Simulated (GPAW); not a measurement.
Entries from a set of simulations; values are calculated unless marked as measured.

```json
{"subject": "A Pb chain with one B atom in line: transmission at several levels", "lattice_ang": [[9.0, 0.0, 0.0], [0.0, 9.0, 0.0], [0.0, 0.0, 30.4978]], "atoms": [["Pb", 0.5, 0.5, 0.0475], ["Pb", 0.5, 0.5, 0.1426], ["Pb", 0.5, 0.5, 0.2377], ["Pb", 0.5, 0.5, 0.3328], ["Pb", 0.5, 0.5, 0.4279], ["B", 0.5, 0.5, 0.5], ["Pb", 0.5, 0.5, 0.5721], ["Pb", 0.5, 0.5, 0.6672], ["Pb", 0.5, 0.5, 0.7623], ["Pb", 0.5, 0.5, 0.8574], ["Pb", 0.5, 0.5, 0.9525]], "method": "GPAW LCAO, PAW setups; Landauer transmission from Green's functions with principal layers (ASE), zero bias (and 1 further level or step)", "program": "GPAW 26.7.0", "settings_of_one_run": "DZP basis, PBE, grid spacing 0.2 Å, smearing width 0.1 eV, energies (-3, 3, 0.075) eV, broadening 0.0001 eV, 1×1×3 SCF mesh, 13 k-points along the leads, period 8.7 Å, temperature 200 K, bias (0.1, 0.2, 0.5, 1, 1.5, 2) V", "cost": "6 runs, 2.9 min in all on 1 thread of Arm Neoverse V1, shared host (the runs of this entry)", "notes": "The geometry was built from estimated bond lengths and not relaxed, so the numbers describe this model structure. The run had no spin polarisation, so a magnetic state, which chains and small molecules with open shells often have, wasn’t tested. Spin-orbit coupling is left out, which matters for the heavy atoms here. The currents use the zero-bias T(E) throughout, which holds only while the bias is small against the distance to the nearest feature.", "results": {"conductance": "2.55 G₀", "transmission_at_the_fermi_level_mean_of_the_spins": "2.56", "thermopower": "about 0 (under 1.5 μV/K)"}}
```

[Logs are printed without paths, hosts, clocks, repeated set-up lines and the standing remarks that a program may print on its own settings, such as how far it seeks lower states.]

[Hosts, paths, dates, database ids (printed as entryN), source tags and the programs' standing remarks are cut or masked in the printed files.]
